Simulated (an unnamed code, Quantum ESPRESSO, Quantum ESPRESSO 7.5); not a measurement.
# Charging Rh(111), 4 layers, one monolayer of H on top sites

How does the Fermi level of Rh(111), 4 layers, one monolayer of H on top sites move as charge is added against a counter-electrode?

Method: plane-wave DFT, PBE, GBRV ultrasoft pseudopotentials (geometry by the unnamed code with PAW datasets; geometry under PBE), in Quantum ESPRESSO 7.5.

### 1. Starting point

The cell holds 5 atoms: 4 Rh and 1 H. Cell: a = 2.687 Å, b = 2.687 Å, c = 24.582 Å, α = 90.0°, β = 90.0°, γ = 60.0°. It derives from Rh. Vacuum lies along c.

### 2. Geometry from the unnamed code

A relaxation in the unnamed code fixes the structure of this slab for the runs on it.

input.yaml reads:

```yaml
crystal:
  lattice:
    - [2.6870057685, 0.0, 0.0]
    - [1.3435028843, 2.3270152556, 0.0]
    - [0.0, 0.0, 24.5817930688]
  atoms:
    - { symbol: Rh, position: [0.0, 0.0, 0.3173080165] }
    - { symbol: Rh, position: [0.3333333333, 0.3333333333, 0.4065582602] }
    - { symbol: Rh, position: [0.6666666667, 0.6666666667, 0.495808504] }
    - { symbol: Rh, position: [0.0, 0.0, 0.5850587477] }
    - { symbol: H, position: [0.0, 0.0, 0.6554360385] }
kpoints:
  mp_grid: { grid: [12, 12, 1] }
hamiltonian:
  xc: pbe
scf:
  occupations: { method: fermi_dirac, width: 0.1 }
  convergence: { dr2_threshold: 1.0e-08 }
efield:
  axis: 3
  dipole_correction: true
  ramp_position: 0.97
  ramp_width: 0.04
relax:
  f_tol: 0.01
  constraints: [{ sites: [0, 1] }]
output:
  write_potential: true
  write_density: true
  volumetric_format: npy
```

Run with:

```sh
> dft run input.yaml --threads 4 --pin off --max-ram 8192MiB --backend cpu --events-out ev --progress --plain --runs-dir out
```

Numbers of over 12 decimals in the logs are rounded to 6 here.

Log:

```text
Engine: dft, aarch64-unknown-linux-gnu
Pseudopotentials: kind: paw
Pseudopotential: Rh, paw, valence charge 17, recommended cutoff 420 eV (normal), Rh.paw
Pseudopotential: H, paw, valence charge 1, recommended cutoff 420 eV (normal), H.paw
Functional definition: PBE
  parameter kappa = 0.804
  parameter beta = 0.066725
  exchange = pbe_x(kappa = kappa, mu = beta*pi^2/3)
  correlation = pbe_c(beta = beta)
Crystal: 5 atoms, lattice volume = 153.703 Å³
Basis set: ecut = 420 eV, 3065 PW (Γ), exchange–correlation on 36×36×360 points (8 copies of the dense FFT grid, shifted against one another)
Bands: 42, of which v1, the nominal top of the filled ones, is band 35 counted from 1 (34 counted from 0)
Symmetry: 6 space group operations
Space group: P3m1 (ITA 156), of the structure as read, at distance tolerance 5.4e-5 Å
k-points: 19 of 144 (time reversal used)
Non-local potential: Rh, projectors of the file, l = 0: 3, l = 1: 2, l = 2: 2, l = 3: 1
Non-local potential: H, projectors of the file, l = 0: 2, l = 1: 1
PAW form: soft (Blöchl's): semilocal exchange-correlation on the pseudo side does not see the compensation charge
PAW one-centre angular grid: Rh, 590 points (default); XC on 64 Gauss nodes
PAW one-centre angular grid: H, 110 points (default); XC on 64 Gauss nodes
Initial density: superposition of atomic densities (neutral atoms: chi_scale 0, normalization atom), corrected by the library's trained network
Initial wavefunctions: pseudopotential atomic-orbital guess
Functional: x = pbe(κ = 0.804, μ = 0.219515), c = pbe(β = 0.066725)
SCF iter   1: F=—  HF=-25626.108446 eV  |F-HF|=—  |Δ(HF+E_count)|=         —  Δρ=3.40e-2  dr2=2.81e1  ethr=1.77e-3  p=-0.005 e·Å  D=-6.36e-3 V/Å  ΔV_dip=0.16 eV  dr2_dipole=1.06e1  V_vac-E_F(+/−)=5.43/5.28 eV  ⟨swp⟩=8.7  Hψ=3671  notcnv=0  defer=3
efield: sawtooth ramp at fractional position 0.9700 (set: `efield.ramp_position`, or a place that a band, a saddle search or an elastic batch's reference lends), width 0.0400; the density the first Hamiltonian is built on has a dipole p = -0.005 e·Å; the dipole correction subtracts the counter field D = -6.36e-3 V/Å, which shifts the + side's vacuum level by +0.16 eV against the − side's; the planar-averaged density in the ramp window peaks in size at 2.7e-5 e/Å³
preconditioner: auto → LDOS  [metal: Δε(μ)=0.046 eV  Ē_g=6.002 eV  σ=0.100 eV  W_gap=0.11  n_scr=18 (ndim 8)  ℏωp=18.2 eV  f_vac=0.561  D(μ)=5.32/eV (n_scr^D=18)  β→1.0]
SCF iter   2: F=—  HF=-25625.884506 eV  |F-HF|=—  |Δ(HF+E_count)|=   2.24e-1  Δρ=1.47e-2  dr2=3.31e0  ethr=1.77e-3  p=-0.013 e·Å  D=-1.48e-2 V/Å  ΔV_dip=0.36 eV  dr2_dipole=1.08e0  V_vac-E_F(+/−)=5.46/5.09 eV  ⟨swp⟩=2.6  Hψ=1039  notcnv=0  defer=5
SCF iter   3: F=—  HF=-25625.865886 eV  |F-HF|=—  |Δ(HF+E_count)|=   1.86e-2  Δρ=2.40e-3  dr2=1.78e-2  ethr=1.77e-3  p=-0.019 e·Å  D=-2.26e-2 V/Å  ΔV_dip=0.56 eV  dr2_dipole=2.33e-4  V_vac-E_F(+/−)=5.68/5.13 eV  ⟨swp⟩=2.3  Hψ=925  notcnv=0  defer=5
SCF iter   4: F=—  HF=-25625.864200 eV  |F-HF|=—  |Δ(HF+E_count)|=   1.69e-3  Δρ=4.06e-4  dr2=7.64e-4  ethr=2.59e-5  p=-0.016 e·Å  D=-1.84e-2 V/Å  ΔV_dip=0.45 eV  dr2_dipole=2.17e-4  V_vac-E_F(+/−)=5.60/5.15 eV  ⟨swp⟩=1.9  Hψ=1185  notcnv=0  defer=5
SCF iter   5: F=—  HF=-25625.864406 eV  |F-HF|=—  |Δ(HF+E_count)|=   2.06e-4  Δρ=1.31e-4  dr2=2.88e-5  ethr=1.11e-6  p=-0.016 e·Å  D=-1.89e-2 V/Å  ΔV_dip=0.46 eV  dr2_dipole=4.27e-6  V_vac-E_F(+/−)=5.61/5.15 eV  ⟨swp⟩=2.1  Hψ=1066  notcnv=0  defer=5
SCF iter   6: F=—  HF=-25625.864424 eV  |F-HF|=—  |Δ(HF+E_count)|=   1.77e-5  Δρ=4.44e-5  dr2=4.71e-6  ethr=4.18e-8  p=-0.016 e·Å  D=-1.88e-2 V/Å  ΔV_dip=0.46 eV  dr2_dipole=6.63e-7  V_vac-E_F(+/−)=5.61/5.15 eV  ⟨swp⟩=2.2  Hψ=1343  notcnv=0  defer=5
SCF iter   7: F=—  HF=-25625.864421 eV  |F-HF|=—  |Δ(HF+E_count)|=   2.28e-6  Δρ=1.69e-5  dr2=8.31e-7  ethr=6.82e-9  p=-0.016 e·Å  D=-1.88e-2 V/Å  ΔV_dip=0.46 eV  dr2_dipole=1.47e-10  V_vac-E_F(+/−)=5.61/5.15 eV  ⟨swp⟩=2.1  Hψ=1161  notcnv=0  defer=5
SCF iter   8: F=—  HF=-25625.864421 eV  |F-HF|=—  |Δ(HF+E_count)|=   9.05e-8  Δρ=6.28e-6  dr2=6.02e-8  ethr=1.20e-9  p=-0.016 e·Å  D=-1.88e-2 V/Å  ΔV_dip=0.46 eV  dr2_dipole=5.18e-10  V_vac-E_F(+/−)=5.61/5.15 eV  ⟨swp⟩=2.3  Hψ=1269  notcnv=0  defer=5
SCF iter   9: F=—  HF=-25625.864421 eV  |F-HF|=—  |Δ(HF+E_count)|=   1.12e-7  Δρ=2.43e-6  dr2=2.33e-8  ethr=1.45e-11  p=-0.016 e·Å  D=-1.88e-2 V/Å  ΔV_dip=0.46 eV  dr2_dipole=1.50e-9  V_vac-E_F(+/−)=5.61/5.15 eV  ⟨swp⟩=10.8  Hψ=6233  notcnv=0
SCF iter  10: F=-25625.864421 eV  HF=-25625.864421 eV  |F-HF|=1.30e-8  |Δ(HF+E_count)|=   2.90e-8  Δρ=8.97e-7  dr2=2.22e-9  ethr=1.45e-11  p=-0.016 e·Å  D=-1.88e-2 V/Å  ΔV_dip=0.46 eV  dr2_dipole=9.79e-11  V_vac-E_F(+/−)=5.61/5.15 eV  ⟨swp⟩=9.3  Hψ=5356  notcnv=0
SCF 1 converged in 10 iterations: F = -25625.864421 eV  dr2 = 2.22e-9
  greatest PAW one-centre occupation: 1.000 electrons in one spin orbital (limit 2), on the Rh atom at site 3 (counted from 0), in its partial waves of l = 0
relax step   1: F+E_penalty+E_count = -25625.86442146 eV  Δ(F+E_penalty+E_count) = +0.000e0 eV  max|allowed force component| = 1.737e0 eV/Å  Δτ_max = 0.0000 Å  (10 SCF iters, accepted)
Initial density: handed on by an earlier stage of this run
Initial wavefunctions: those handed on with the density
iter 1 solved again at ethr=1.47e-3 eV; its pass at ethr=3.10e-3 eV (dr2=1.01e0 eV) is discarded
SCF iter   1: F=—  HF=-25626.025649 eV  |F-HF|=—  |Δ(HF+E_count)|=         —  Δρ=1.19e-2  dr2=1.10e0  ethr=1.47e-3  p=-0.016 e·Å  D=-1.88e-2 V/Å  ΔV_dip=0.46 eV  dr2_dipole=4.04e-1  V_vac-E_F(+/−)=5.64/5.17 eV  ⟨swp⟩=1.1  Hψ=2824  notcnv=0  defer=5
efield: sawtooth ramp at fractional position 0.9700 (set: `efield.ramp_position`, or a place that a band, a saddle search or an elastic batch's reference lends), width 0.0400; the density the first Hamiltonian is built on has a dipole p = -0.016 e·Å; the dipole correction subtracts the counter field D = -1.88e-2 V/Å, which shifts the + side's vacuum level by +0.46 eV against the − side's; the planar-averaged density in the ramp window peaks in size at 5.2e-6 e/Å³
preconditioner: auto → LDOS  [metal: Δε(μ)=0.102 eV  Ē_g=6.036 eV  σ=0.100 eV  W_gap=0.25  n_scr=18 (ndim 8)  ℏωp=18.2 eV  f_vac=0.565  D(μ)=5.59/eV (n_scr^D=20)  β→1.0]
SCF iter   2: F=—  HF=-25626.015758 eV  |F-HF|=—  |Δ(HF+E_count)|=   9.89e-3  Δρ=4.18e-3  dr2=4.42e-2  ethr=1.47e-3  p=-0.018 e·Å  D=-2.10e-2 V/Å  ΔV_dip=0.52 eV  dr2_dipole=6.25e-3  V_vac-E_F(+/−)=5.65/5.14 eV  ⟨swp⟩=2.4  Hψ=1017  notcnv=0  defer=5
[...]
preconditioner: auto → LDOS  [metal: Δε(μ)=0.049 eV  Ē_g=6.005 eV  σ=0.100 eV  W_gap=0.12  n_scr=18 (ndim 8)  ℏωp=18.2 eV  f_vac=0.565  D(μ)=5.72/eV (n_scr^D=20)  β→1.0]
SCF iter   2: F=—  HF=-25626.022607 eV  |F-HF|=—  |Δ(HF+E_count)|=   5.54e-4  Δρ=7.64e-4  dr2=8.99e-4  ethr=9.99e-5  p=-0.015 e·Å  D=-1.79e-2 V/Å  ΔV_dip=0.44 eV  dr2_dipole=7.34e-5  V_vac-E_F(+/−)=5.59/5.15 eV  ⟨swp⟩=1.6  Hψ=962  notcnv=0  defer=7
SCF iter   3: F=—  HF=-25626.022648 eV  |F-HF|=—  |Δ(HF+E_count)|=   4.05e-5  Δρ=5.46e-4  dr2=1.11e-3  ethr=1.30e-6  p=-0.015 e·Å  D=-1.78e-2 V/Å  ΔV_dip=0.44 eV  dr2_dipole=4.61e-5  V_vac-E_F(+/−)=5.58/5.14 eV  ⟨swp⟩=3.0  Hψ=1773  notcnv=0  defer=7
SCF iter   4: F=—  HF=-25626.022465 eV  |F-HF|=—  |Δ(HF+E_count)|=   1.83e-4  Δρ=8.81e-5  dr2=2.14e-5  ethr=1.30e-6  p=-0.015 e·Å  D=-1.76e-2 V/Å  ΔV_dip=0.43 eV  dr2_dipole=2.56e-8  V_vac-E_F(+/−)=5.58/5.15 eV  ⟨swp⟩=2.1  Hψ=1159  notcnv=0  defer=7
SCF iter   5: F=—  HF=-25626.022430 eV  |F-HF|=—  |Δ(HF+E_count)|=   3.47e-5  Δρ=2.08e-5  dr2=1.31e-6  ethr=3.10e-8  p=-0.015 e·Å  D=-1.77e-2 V/Å  ΔV_dip=0.44 eV  dr2_dipole=4.86e-7  V_vac-E_F(+/−)=5.58/5.15 eV  ⟨swp⟩=3.3  Hψ=1656  notcnv=0  defer=7
SCF iter   6: F=—  HF=-25626.022433 eV  |F-HF|=—  |Δ(HF+E_count)|=   2.75e-6  Δρ=6.97e-6  dr2=1.15e-7  ethr=1.90e-9  p=-0.015 e·Å  D=-1.77e-2 V/Å  ΔV_dip=0.43 eV  dr2_dipole=8.26e-9  V_vac-E_F(+/−)=5.58/5.15 eV  ⟨swp⟩=2.1  Hψ=1140  notcnv=0  defer=7
SCF iter   7: F=—  HF=-25626.022433 eV  |F-HF|=—  |Δ(HF+E_count)|=   3.04e-7  Δρ=2.43e-6  dr2=3.55e-8  ethr=1.67e-10  p=-0.015 e·Å  D=-1.77e-2 V/Å  ΔV_dip=0.43 eV  dr2_dipole=7.15e-9  V_vac-E_F(+/−)=5.58/5.15 eV  ⟨swp⟩=2.0  Hψ=1164  notcnv=0  defer=7
SCF iter   8: F=-25626.022433 eV  HF=-25626.022433 eV  |F-HF|=4.30e-9  |Δ(HF+E_count)|=   1.39e-8  Δρ=1.05e-6  dr2=3.23e-9  ethr=1.45e-11  p=-0.015 e·Å  D=-1.77e-2 V/Å  ΔV_dip=0.43 eV  dr2_dipole=4.74e-10  V_vac-E_F(+/−)=5.58/5.15 eV  ⟨swp⟩=8.3  Hψ=5831  notcnv=0
SCF 3 converged in 8 iterations: F = -25626.022433 eV  dr2 = 3.23e-9
relax step   3: F+E_penalty+E_count = -25626.02243297 eV  Δ(F+E_penalty+E_count) = -1.643e-2 eV  max|allowed force component| = 2.402e-2 eV/Å  Δτ_max = 0.0326 Å  (8 SCF iters, accepted)
SCF iter   1: F=—  HF=-25626.022487 eV  |F-HF|=—  |Δ(HF+E_count)|=         —  Δρ=1.69e-4  dr2=3.77e-5  ethr=3.17e-6  p=-0.015 e·Å  D=-1.77e-2 V/Å  ΔV_dip=0.43 eV  dr2_dipole=9.26e-6  V_vac-E_F(+/−)=5.58/5.15 eV  ⟨swp⟩=2.1  Hψ=1334  notcnv=0  defer=7
efield: sawtooth ramp at fractional position 0.9700 (set: `efield.ramp_position`, or a place that a band, a saddle search or an elastic batch's reference lends), width 0.0400; the density the first Hamiltonian is built on has a dipole p = -0.015 e·Å; the dipole correction subtracts the counter field D = -1.77e-2 V/Å, which shifts the + side's vacuum level by +0.43 eV against the − side's; the planar-averaged density in the ramp window peaks in size at 4.7e-6 e/Å³
preconditioner: auto → LDOS  [metal: Δε(μ)=0.064 eV  Ē_g=6.006 eV  σ=0.100 eV  W_gap=0.16  n_scr=18 (ndim 8)  ℏωp=18.2 eV  f_vac=0.565  D(μ)=5.70/eV (n_scr^D=20)  β→1.0]
SCF iter   2: F=—  HF=-25626.022456 eV  |F-HF|=—  |Δ(HF+E_count)|=   3.10e-5  Δρ=7.32e-5  dr2=1.03e-5  ethr=5.46e-8  p=-0.015 e·Å  D=-1.77e-2 V/Å  ΔV_dip=0.43 eV  dr2_dipole=9.05e-7  V_vac-E_F(+/−)=5.58/5.15 eV  ⟨swp⟩=2.3  Hψ=1453  notcnv=0  defer=7
SCF iter   3: F=—  HF=-25626.022464 eV  |F-HF|=—  |Δ(HF+E_count)|=   7.87e-6  Δρ=3.23e-5  dr2=3.42e-6  ethr=1.50e-8  p=-0.015 e·Å  D=-1.77e-2 V/Å  ΔV_dip=0.44 eV  dr2_dipole=2.09e-7  V_vac-E_F(+/−)=5.58/5.15 eV  ⟨swp⟩=2.6  Hψ=1365  notcnv=0  defer=7
SCF iter   4: F=—  HF=-25626.022460 eV  |F-HF|=—  |Δ(HF+E_count)|=   3.53e-6  Δρ=7.76e-6  dr2=9.13e-8  ethr=4.96e-9  p=-0.015 e·Å  D=-1.77e-2 V/Å  ΔV_dip=0.43 eV  dr2_dipole=2.59e-8  V_vac-E_F(+/−)=5.58/5.15 eV  ⟨swp⟩=2.5  Hψ=1261  notcnv=0  defer=7
SCF iter   5: F=-25626.022460 eV  HF=-25626.022460 eV  |F-HF|=4.20e-8  |Δ(HF+E_count)|=   5.91e-8  Δρ=1.87e-6  dr2=7.96e-9  ethr=1.45e-11  p=-0.015 e·Å  D=-1.77e-2 V/Å  ΔV_dip=0.43 eV  dr2_dipole=1.08e-9  V_vac-E_F(+/−)=5.58/5.15 eV  ⟨swp⟩=8.7  Hψ=6403  notcnv=0
SCF 4 converged in 5 iterations: F = -25626.022460 eV  dr2 = 7.96e-9
relax step   4: F+E_penalty+E_count = -25626.02246028 eV  Δ(F+E_penalty+E_count) = -2.731e-5 eV  max|allowed force component| = 1.927e-3 eV/Å  Δτ_max = 0.0022 Å  (5 SCF iters, accepted)
NSCF: frozen V_eff on 19 k-points
the band table was solved once a step of the walk had ended and its energy, with any forces and stress, was formed, with the checks that follow a solve (4217 applications of the Hamiltonian). They found nothing against the state; the energy, forces and stress were not computed again (output.eigenvalues in the input reference)
WARN: The input density's exchange-correlation potential varies sharply where the density is thin. Do not read a vacuum level from v_tot or v_xc, or from such a field of the output density. On a cell that repeats whose density bears no net charge and no dipole along the vacuum's axis use v_es (v_loc + v_h of the components); under efield.dipole_correction with no amplitude use v_es + v_field, which holds any external [...]
SCF converged after 5 iterations
Free energy (F): -25626.022460 eV
Harris-Foulkes:  -25626.022460 eV  (|F-HF|=4.20e-8)
Internal energy: -25625.829465 eV  (E = F + TS)
E sigma→0 (E₀):  -25625.925963 eV
Entropy (-TS):   -0.192995 eV (-38.599 meV/atom)
Fermi energy:    4.646528 eV
Dipole field:    D = -0.017612 V/Å  (p = -0.014960 e·Å, saw-weighted, corrected)
Work function:   Φ+ = 5.5804 eV   Φ− = 5.1475 eV
Levels:          The Fermi level and band energies are counted from a zero that moves with the ramp; work functions are not
--- Per-component energies (eV) ---
  E_band       = -1530.242570
  E_kinetic    = 2303.376031
  E_local      = -122303.395074  (includes V_loc(G=0)·N_el)
  E_nonlocal   = 1421.013537
  E_hartree    = 59629.038433
  E_xc         = -894.206139
  E_vxc        = -1122.600592  (∫ρ·V_xc dr)
  E_paw        = -14348.513201  (= ΣΔE_a)
  E_vpaw       = -1085.658501  (= ΣTr[D̂ρ^β])
  E_aug_tail   = 0.002239  (compensation charges beyond the density's cutoff)
  E_efield     = 0.000132  (sawtooth field / dipole correction)
  E_vefield    = -1.049726  (∫n·V_field dr)
  E_ewald      = 48566.854577
  E_smearing   = -0.192995  (= −TS)
  E_closure    = -0.000000  (closes the sum)
  Σ components = -25626.022460   (vs F -25626.022460, Δ=0.00e0)
--- Forces (eV/Å), atoms counted from 1 ---
  atom   1  Rh    -0.00000000     0.00000000     0.12481958
  atom   2  Rh     0.00000000    -0.00000000    -0.12460158
  atom   3  Rh     0.00000000     0.00000000     0.00135269
  atom   4  Rh    -0.00000000     0.00000000    -0.00192656
  atom   5  H      0.00000000     0.00000000     0.00037619
  max |Σ_I F_I| component: 2.03e-5 eV/Å
--- Band table (eV; the first three rows and the last of 19) ---
  k-point 0: bands = [... 31 lower, 3.4784, 3.7058, 3.7058, 3.9431, 3.9431, 4.5890, 4.5890, 5.0850, ... 3 higher]
  k-point 1: bands = [... 31 lower, 2.9253, 3.5542, 3.5725, 3.9579, 3.9689, 4.2108, 4.5907, 5.0980, ... 3 higher]
  k-point 2: bands = [... 31 lower, 2.9219, 3.0697, 3.4656, 3.5039, 3.9650, 4.4737, 4.5863, 5.1274, ... 3 higher]
  k-point 18: bands = [... 31 lower, 3.5138, 3.6028, 4.6551, 4.8917, 4.9237, 7.9413, 11.6172, 11.7431, ... 3 higher]
--- Relaxed structure (4 steps of the walk, 4 accepted, 0 SCFs on fresh bases) ---
  F+E_penalty+E_count = -25626.02246028 eV   max|allowed force component| = 1.927e-3 eV/Å
  atoms:
    - { symbol: Rh, position: [0.0, 0.0, 0.3173080165] }
    - { symbol: Rh, position: [0.333333, 0.333333, 0.4065582602] }
    - { symbol: Rh, position: [0.666667, 0.666667, 0.496816] }
    - { symbol: Rh, position: [0, 0, 0.587185] }
    - { symbol: H, position: [0, 0, 0.650923] }
```

Wall time 11 s (4 threads of Arm Neoverse V2, shared host); peak memory 0.45 GiB; 42 s of CPU time.

Step by step:

| step | energy less that of the first step (eV) | largest force component (eV/Å) |
| --- | --- | --- |
| 1 | 0.0000 | 1.7372 |
| 2 | -0.1416 | 0.7153 |
| 3 | -0.1580 | 0.0240 |
| 4 | -0.1580 | 0.0019 |

Forces are held to the 6 operations that the run works with; a distortion that breaks them can't arise in this run.

The atoms that moved most (Å):

```csv
atom,dx,dy,dz,length
H5,0.000,0.000,-0.111,0.111
Rh4,0.000,0.000,0.052,0.052
Rh3,0.000,0.000,0.025,0.025
```

The relaxed structure:

```xyz
5
Lattice="2.6870 0.0000 0.0000 1.3435 2.3270 0.0000 0.0000 0.0000 24.5818" Properties=species:S:1:pos:R:3
Rh    0.0000    0.0000    7.8000
Rh    1.3435    0.7757    9.9939
Rh    2.6870    1.5513   12.2126
Rh    0.0000    0.0000   14.4341
H     0.0000    0.0000   16.0009
```

The relaxation lowers the energy by 32 meV an atom. Held were the atoms numbered 1 and 2; the forces quoted are those on the free ones.

Read from the output:

- free energy: -25626.0225 eV
- energy at zero smearing: -25625.9260 eV
- smearing term TS: 0.1930 eV
- Fermi energy: 4.647 eV
- symmetry operations: 6
- work function of the upper face: 5.580 eV
- work function of the lower face: 5.147 eV
- dipole along the normal: -0.01496 e·Å

(Continued in part 2 of 6.)

[Logs are printed without paths, hosts, clocks, repeated set-up lines and the standing remarks that a program may print on its own settings, such as how far it seeks lower states.]

[Hosts, paths, dates, database ids (printed as entryN), source tags and the programs' standing remarks are cut or masked in the printed files.]

[Maps of the electrostatic potential energy from the unnamed code leave out the sawtooth potential of an applied field or a dipole correction, so their vacuum need not be flat; planar profiles and work functions include it.]
